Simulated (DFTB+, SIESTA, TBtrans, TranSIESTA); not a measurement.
# Transport through ethenedithiolate between two C chains (relaxed at zero bias, lead layers held), part 2 of 6

Which level of theory is enough for the transmission of ethenedithiolate between two C chains (relaxed at zero bias, lead layers held)? The current runs along the third cell vector; the first and last atoms are layers of the leads.

SIESTA 5.4.2, TranSIESTA 5.4.2, TBtrans 5.4.2, DFTB+ 25.1 with libNEGF and DFTB+ 25.1; PBE, numerical atomic orbitals (DZP), PseudoDojo norm-conserving files converted to PSML; other levels are named step by step (the session's first sound run).

So far. Step 2 (Relaxation with the leads held): The path lists 17 of the run's 18 geometries; the energy of the last one is missing from the table. From the first geometry to the last the energy changes by -1.61 eV. Step 3 (One principal layer of the lead): SIESTA lists orbital radii in bohr. The longest on the lead's atoms, 5.44 bohr, is 2.88 Å, so two such orbitals overlap up to 5.75 Å; the nearest atoms of layers two apart are 8.96 Å apart.

### 4. The junction at zero bias

This step: PBE, numerical atomic orbitals (DZP), PseudoDojo norm-conserving files converted to PSML; open system by non-equilibrium Green functions (TranSIESTA 5.4.2).

System of this step: ethenedithiolate between two C chains as built, then relaxed. The cell holds 22 atoms: 18 C, 2 S and 2 H. Its edges and angles: a = 9.471 Å, b = 9.000 Å, c = 25.997 Å, α = 90.0°, β = 90.0°, γ = 90.0°. Regions: left electrode layer, 6 atoms (6 C); scattering region, 10 atoms (6 C, 2 S and 2 H); right electrode layer, 6 atoms (6 C). Vacuum lies along a and b. The structure's axis is c.

Now the junction itself. A periodic cycle gives a start, then the density is found from Green functions with open boundaries, summed on a complex contour that starts below the deepest valence shell.

DEV.fdf reads:

```
SystemLabel DEV
NumberOfAtoms 22
NumberOfSpecies 3
%block ChemicalSpeciesLabel
  1 6 C
  2 16 S
  3 1 H
%endblock ChemicalSpeciesLabel
LatticeConstant 1.0 Ang
%block LatticeVectors
  9.470796 0.000000 0.000000
  0.000000 9.000000 0.000000
  0.000000 0.000000 25.997007
%endblock LatticeVectors
AtomicCoordinatesFormat Ang
%block AtomicCoordinatesAndAtomicSpecies
  4.735398 4.500000 0.640000 1
  4.735398 4.500000 1.920000 1
  4.735398 4.500000 3.200000 1
  4.735398 4.500000 4.480000 1
  4.735398 4.500000 5.760000 1
  4.735398 4.500000 7.040000 1
  4.627729 4.500001 8.390818 1
  4.541832 4.500001 9.678084 1
  3.500223 4.500004 11.005615 2
  6.275720 4.500002 12.699190 3
  4.125914 4.500002 12.686865 1
  5.344891 4.500002 13.310147 1
  3.195037 4.500002 13.297862 3
  5.970576 4.500004 14.991405 2
  4.928973 4.500000 16.318836 1
  4.843075 4.500001 17.606290 1
  4.735398 4.500000 18.957007 1
  4.735398 4.500000 20.237007 1
  4.735398 4.500000 21.517007 1
  4.735398 4.500000 22.797007 1
  4.735398 4.500000 24.077007 1
  4.735398 4.500000 25.357007 1
%endblock AtomicCoordinatesAndAtomicSpecies
XC.Functional GGA
XC.Authors PBE
PAO.BasisSize DZP
PAO.EnergyShift 0.01 Ry
PAO.SplitNorm 0.15
Mesh.Cutoff 250 Ry
ElectronicTemperature 300 K
Spin non-polarized
MaxSCFIterations 200
SCF.MustConverge true
SCF.DM.Tolerance 0.002
SCF.H.Tolerance 0.03 eV
TS.SCF.DM.Tolerance 0.0001
TS.SCF.H.Tolerance 2.205e-04 Ry
SCF.Mixer.Method Pulay
SCF.Mixer.Weight 0.1
SCF.Mixer.History 10
WriteMullikenPop 1
%block kgrid.MonkhorstPack
  1 0 0 0.0
  0 1 0 0.0
  0 0 6 0.0
%endblock kgrid.MonkhorstPack
%block TS.Elecs
  Left
  Right
%endblock TS.Elecs
%block TS.Elec.Left
  HS ELEC.TSHS
  DM-init bulk
  chemical-potential Left
  semi-inf-direction -A3
  electrode-position 1
  bulk true
  Eta 0.0001 eV
  Out-of-core true
  tbt.Out-of-core false
%endblock TS.Elec.Left
%block TS.Elec.Right
  HS ELEC.TSHS
  DM-init bulk
  chemical-potential Right
  semi-inf-direction +A3
  electrode-position end -1
  bulk true
  Eta 0.0001 eV
  Out-of-core true
  tbt.Out-of-core false
%endblock TS.Elec.Right
%block TS.ChemPots
  Left
  Right
%endblock TS.ChemPots
%block TS.ChemPot.Left
  mu V/2
  contour.eq
    begin
      C-Left
      T-Left
    end
%endblock TS.ChemPot.Left
%block TS.Contour.C-Left
  part circle
  from -40.0 eV + V/2 to -10 kT + V/2
  points 25
  method g-legendre
%endblock TS.Contour.C-Left
%block TS.Contour.T-Left
  part tail
  from prev to inf
  points 10
  method g-fermi
%endblock TS.Contour.T-Left
%block TS.ChemPot.Right
  mu -V/2
  contour.eq
    begin
      C-Right
      T-Right
    end
%endblock TS.ChemPot.Right
%block TS.Contour.C-Right
  part circle
  from -40.0 eV - V/2 to -10 kT - V/2
  points 25
  method g-legendre
%endblock TS.Contour.C-Right
%block TS.Contour.T-Right
  part tail
  from prev to inf
  points 10
  method g-fermi
%endblock TS.Contour.T-Right
TS.Elecs.Neglect.Principal true
TS.Contours.Eq.Pole 2.5 eV
%block TS.Contours.nEq
  neq
%endblock TS.Contours.nEq
%block TS.Contour.nEq.neq
  part line
  from -|V|/2 - 5 kT to |V|/2 + 5 kT
  delta 0.02 eV
  method mid-rule
%endblock TS.Contour.nEq.neq
SaveElectrostaticPotential true
DM.UseSaveDM true
SolutionMethod transiesta
TS.Voltage 0 eV
TS.SCF.dQ.Converge false
TS.Contours.nEq.Eta 0.005 eV
```

The run is started by

```
OMP_NUM_THREADS=1 mpirun -n 2 siesta DEV.fdf > dzp.scf0.out
```

Output:

```text
[set-up: chosen lines alone; mixer, timer, moment and ruler lines and repeats of a warning are left out throughout]
                           *  WELCOME TO SIESTA  *
reinit: Reading from file DEV.fdf
reinit: System Label: DEV
# WARNING: This information might be incomplete!
siesta: System type = chain
initatomlists: Number of atoms, orbitals, and projectors:     22   270   190
redata: Spin configuration                          = none
redata: Mesh Cutoff                                 =   250.0000 Ry
redata: Max. number of SCF Iter                     =      200
Total number of electrons:    86.000000
siesta: k-grid: Number of k-points = 4
ts: Voltage                                         =    0.0000 Volts
ts: Electronic temperature                          =  300.000000 K
ts: Solution method                                 =    BTD
ts:           >> Electrodes <<
ts: >> Left
ts:   Semi-infinite direction for electrode         = negative wrt. E3
ts:   Chemical shift                                =    0.000000 eV
ts:   Electronic temperature                        =  300.000000 K
ts:   Bulk H, S in electrode region                 =    T
ts: >> Right
ts:   Semi-infinite direction for electrode         = positive wrt. E3
ts:   Chemical shift                                =    0.000000 eV
ts:   Electronic temperature                        =  300.000000 K
ts:   Bulk H, S in electrode region                 =    T
ts:            >> Residual contour <<
ts:    Number of poles                              =   16
ts:          >> Equilibrium contour <<
 Left principal cell is perfect!
 Right principal cell is perfect!
Attempting to read DM, EDM from TSDE file... Failed...
Attempting to read DM from file... Failed...
transiesta: Initialization run using siesta
InitMesh: MESH = 96 x 90 x 250 = 2160000
InitMesh: Mesh cutoff (required, used) =   250.000   255.585 Ry
[...]
iscf     Eharris(eV)        E_KS(eV)     FreeEng(eV)     dDmax    Ef(eV) dHmax(eV)
   scf:    1    -3530.376692    -3537.971899    -3537.996408  1.943833 -5.604472 17.140628
   scf:    2    -3553.802175    -3550.860729    -3550.860864  0.305735 -5.881913  5.481132
   scf:    3    -3552.725588    -3551.860507    -3551.860600  0.019957 -5.694319  3.753100
   scf:    4    -3553.993731    -3553.221607    -3553.221654  0.052728 -5.170925  1.651006
   scf:    5    -3553.407930    -3553.385119    -3553.385197  0.033290 -4.804544  1.322865
   scf:    6    -3553.457577    -3553.465934    -3553.466165  0.026514 -4.672233  0.517747
   scf:    7    -3553.479000    -3553.481103    -3553.481309  0.006731 -4.674810  0.130876
   scf:    8    -3553.479181    -3553.481363    -3553.481598  0.003445 -4.674617  0.158652
   scf:    9    -3553.482929    -3553.482288    -3553.482524  0.000837 -4.676401  0.074561
   scf:   10    -3553.482343    -3553.482538    -3553.482779  0.001631 -4.684044  0.041809
   scf:   11    -3553.482649    -3553.482625    -3553.482871  0.000515 -4.684237  0.005742
SCF Convergence by DM+H criterion
max |DM_out - DM_in|         :     0.0005150521
max |H_out - H_in|      (eV) :     0.0057418116
SCF cycle converged after 11 iterations
[...]
*  WELCOME TO TRANSIESTA  *
[...]
transiesta: Initializing bulk DM in electrodes.
[...]
transiesta: Charge distribution, target =     86.00000
Total charge                  [Q]  :     85.74309
Device                        [D]  :     36.33856
Left                          [E1] :    22.36470
Left                 / device [C1] :     1.51982
Right                         [E2] :    22.36470
Right                / device [C2] :     1.52001
Other                         [O]  :      1.63530
Excess charge                [dQ]  : -2.56915E-01
ts-q:         D        E1        C1        E2        C2         dQ
ts-q:    37.074    22.365    -0.198    22.365    -0.192 -0.295E+01
[...]
iscf     Eharris(eV)        E_KS(eV)     FreeEng(eV)     dDmax    Ef(eV) dHmax(eV)
ts-scf:    1    -4620.630577    -4713.783584    -4713.783584  3.913761 -4.684237 17.913031
ts-q:    39.287    22.365     1.568    22.365     1.568  0.279E+01
ts-scf:    2    -4793.640969    -4798.947408    -4798.947408  2.704475 -4.684237 17.970211
ts-q:    37.879    22.365     1.606    22.365     1.607  0.146E+01
ts-scf:    3    -4793.708083    -4796.800403    -4796.800403  1.208853 -4.684237 10.297676
ts-q:    37.146    22.365     1.629    22.365     1.629  0.768E+00
ts-scf:    4    -4784.561304    -4790.968245    -4790.968245  0.763376 -4.684237  5.574845
ts-q:    36.060    22.365     1.311    22.365     1.315 -0.949E+00
ts-scf:    5    -4726.574909    -4763.264463    -4763.264463  0.615463 -4.684237  6.045380
ts-q:    36.434    22.365     1.561    22.365     1.559 -0.811E-01
ts-scf:    6    -4794.332215    -4779.607709    -4779.607709  0.354920 -4.684237  0.223278
[... further lines left out ...]
ts-q:    36.569    22.365     1.622    22.365     1.622  0.178E+00
ts-scf:   10    -4792.709950    -4784.406377    -4784.406377  0.226847 -4.684237  1.772636
ts-q:    36.686    22.365     1.641    22.365     1.641  0.334E+00
ts-scf:   11    -4788.844093    -4786.669372    -4786.669372  0.114008 -4.684237  2.857839
ts-q:    36.656    22.365     1.633    22.365     1.633  0.287E+00
ts-scf:   12    -4784.931528    -4785.802913    -4785.802913  0.060323 -4.684237  2.473656
ts-q:    36.360    22.365     1.554    22.365     1.553 -0.169E+00
ts-scf:   13    -4770.266802    -4778.390758    -4778.390758  0.249850 -4.684237  0.735565
ts-q:    36.438    22.365     1.589    22.365     1.590 -0.184E-01
ts-scf:   14    -4783.521713    -4780.970333    -4780.970333  0.058929 -4.684237  0.312057
ts-q:    36.419    22.365     1.583    22.365     1.583 -0.501E-01
ts-scf:   15    -4779.889599    -4780.435142    -4780.435142  0.014656 -4.684237  0.090366
ts-q:    36.421    22.365     1.584    22.365     1.584 -0.462E-01
ts-scf:   16    -4780.568153    -4780.501197    -4780.501197  0.001654 -4.684237  0.118432
ts-q:    36.409    22.365     1.580    22.365     1.580 -0.664E-01
ts-scf:   17    -4779.837022    -4780.172257    -4780.172257  0.007895 -4.684237  0.019777
ts-q:    36.411    22.365     1.580    22.365     1.581 -0.632E-01
ts-scf:   18    -4780.275692    -4780.223579    -4780.223579  0.001183 -4.684237  0.002506
ts-q:    36.410    22.365     1.580    22.365     1.580 -0.648E-01
ts-scf:   19    -4780.172893    -4780.198440    -4780.198440  0.000634 -4.684237  0.008118
ts-q:    36.411    22.365     1.580    22.365     1.580 -0.636E-01
ts-scf:   20    -4780.238047    -4780.218089    -4780.218089  0.000444 -4.684237  0.000294
ts-q:    36.411    22.365     1.580    22.365     1.580 -0.635E-01
ts-scf:   21    -4780.221073    -4780.219570    -4780.219570  0.000033 -4.684237  0.000926
SCF Convergence by DM+H criterion
max |DM_out - DM_in|         :     0.0000328671
max |H_out - H_in|      (eV) :     0.0009260368
     Q(TS) - Q(dev)          :    -0.0634833814
SCF cycle converged after 21 iterations
[...]
siesta: E_KS(eV) =            -3552.5119
[...]
Max    2.262610    constrained
[...]
Max    1.423402    constrained
[...]
transiesta: Charge distribution, target =     86.00000
Total charge                  [Q]  :     85.93652
Device                        [D]  :     36.41105
Left                          [E1] :    22.36470
Left                 / device [C1] :     1.58033
Right                         [E2] :    22.36470
Right                / device [C2] :     1.58044
Other                         [O]  :      1.63530
Excess charge                [dQ]  : -6.34834E-02
[...]
siesta: Final energy (eV):
siesta:  Band Struct. =   -1112.397069
siesta:       Kinetic =    2200.550894
siesta:       Hartree =    4483.296254
siesta:         Edftu =       0.000000
siesta:       Eso     =       0.000000
siesta:    Ext. field =       0.000000
siesta:         Exch. =   -1114.566594
siesta:         Corr. =    -102.184786
siesta:     Bulk bias =       0.000000
siesta:   Exch.-corr. =   -1216.751380
siesta:  Ion-electron =  -10975.521554
siesta:       Ion-ion =    1955.913837
siesta:       Ekinion =       0.000000
siesta: D3 dispersion =       0.000000
siesta:         Total =   -3552.511950
ts:         E-dN  =       0.000000
ts:     Band Stru =    -515.908715
ts:       Kinetic =     910.195046
ts:      Ion-elec =  -10912.873325
ts:         Total =   -4780.219570
siesta:         Fermi =      -4.684237
siesta: Atomic forces (eV/Ang):
siesta:      1    0.000103   -0.000000    0.000160
siesta:      2    0.000479   -0.000000    0.008130
siesta:      3    0.001544   -0.000000   -0.005938
siesta:      4    0.006581   -0.000000   -0.120586
siesta:      5    0.134207   -0.000001    0.465753
siesta:      6    1.192543   -0.000009    2.262610
siesta:      7   -1.421709    0.000011    0.079855
siesta:      8   -0.010551    0.000001    0.505333
siesta:      9    0.013882   -0.000002   -0.177655
siesta:     10    0.028400    0.000001    0.004729
siesta:     11   -0.005528    0.000000   -0.018091
siesta:     12    0.003983   -0.000000    0.018983
siesta:     13   -0.026752    0.000000   -0.005849
siesta:     14   -0.013155   -0.000002    0.177083
siesta:     15    0.008593    0.000004   -0.492229
siesta:     16    1.423402    0.000009   -0.094087
siesta:     17   -1.193187   -0.000009   -2.261262
siesta:     18   -0.134116   -0.000001   -0.465163
siesta:     19   -0.006576   -0.000000    0.120563
siesta:     20   -0.001544   -0.000000    0.005940
siesta:     21   -0.000479   -0.000000   -0.008107
siesta:     22   -0.000103   -0.000000   -0.000132
siesta: ----------------------------------------
siesta:    Tot    0.000015   -0.000000    0.000039
[...]
WARNING: BASIS_ENTHALPY and BASIS_HARRIS_ENTHALPY files are deprecated. They will be removed in future releases.
[...]
Mulliken Atomic Populations:
Atom #   charge [q] valence [e]  Species
     1     0.000029    3.999971  C
     2    -0.000057    4.000057  C
     3     0.000035    3.999965  C
     4    -0.000525    4.000525  C
     5    -0.021814    4.021814  C
     6     0.049818    3.950182  C
     7    -0.065948    4.065948  C
     8    -0.089053    4.089053  C
     9     0.166795    5.833205  S
    10    -0.196153    1.196153  H
    11     0.188615    3.811385  C
    12     0.188608    3.811392  C
    13    -0.196133    1.196133  H
    14     0.166832    5.833168  S
    15    -0.089073    4.089073  C
    16    -0.065923    4.065923  C
    17     0.049735    3.950265  C
    18    -0.021786    4.021786  C
    19    -0.000524    4.000524  C
    20     0.000035    3.999965  C
    21    -0.000057    4.000057  C
    22     0.000029    3.999971  C
--------------------
 Total     0.063483
[...]
dhscf: Vacuum level (max, mean) =   -0.101616   -0.298209 eV
[...]
Job completed
Job completed
```

Run time: 30 s. Hardware: 2 MPI ranks of Intel Xeon 6975P-C (Granite Rapids), shared host; peak memory 0.68 GiB.

Numbers from this step:

* orbitals: 270
* excess charge of the open region: -0.0635 e

The open region is not held to a fixed charge; it ends 0.064 electron under neutrality, which can shift levels.

(Continued in part 3 of 6.)

[Logs are printed without paths, hosts, clocks, repeated set-up lines and the standing remarks that a program may print on its own settings, such as how far it seeks lower states.]

[Hosts, paths, dates, database ids (printed as entryN), source tags and the programs' standing remarks are cut or masked in the printed files.]

[The hand estimate by Mott's formula is printed only where it lies within 25 % of the full integral.]
